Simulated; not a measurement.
## How much does S in Pt(111), 2x2 scatter?

The cell holds 44 atoms: 43 Pt and 1 S. Cell: a = 5.546 Å, b = 5.546 Å, c = 24.958 Å, α = 86.8°, β = 93.2°, γ = 120.0°. It derives from Pt. Regions: lead, 24 atoms (24 Pt); scattering region, 20 atoms (19 Pt and 1 S). The structure is stacked along c, and the current runs across the ab planes.

- method: plane-wave DFT, PBE, PAW files; ballistic transport by layer matching (Landauer), zero bias; PAW set soft_1 (and 1 further level or step)
- program: unnamed code
- settings of one run: cutoff 420 eV, 5×5×1 k-mesh, Fermi-Dirac occupations, smearing width 0.1 eV, face Pt(111), defect S, site substitutional, lateral cell 2x2, PAW set soft 1
- cost: 2 runs, 7 min in all on 4 threads of Arm Neoverse V1, shared host (the runs of this entry)
- notes: Spin-orbit coupling is left out, which matters for Pt.
- share of channels that pass, rigid: 0.658
- area resistance, rigid: 0.256 fΩ m²
- resistivity per at.% from the area resistance, times 3/4, rigid: 3.39 µΩ cm

The plane of defects adds 0.26 fΩ m². Scaled to one atomic per cent that is 4.5 µΩ cm as it stands and 3.4 with the factor 3/4 for isotropic scattering on a spherical Fermi surface; with the reflection in place of the resistance taken as linear in the density it would be 2.2. These are rough estimates of the dilute value, not bounds. One S in each 2x2 cell reflects 34 % of the lead's channels.

[Hosts, paths, dates, database ids (printed as entryN), source tags and the programs' standing remarks are cut or masked in the printed files.]
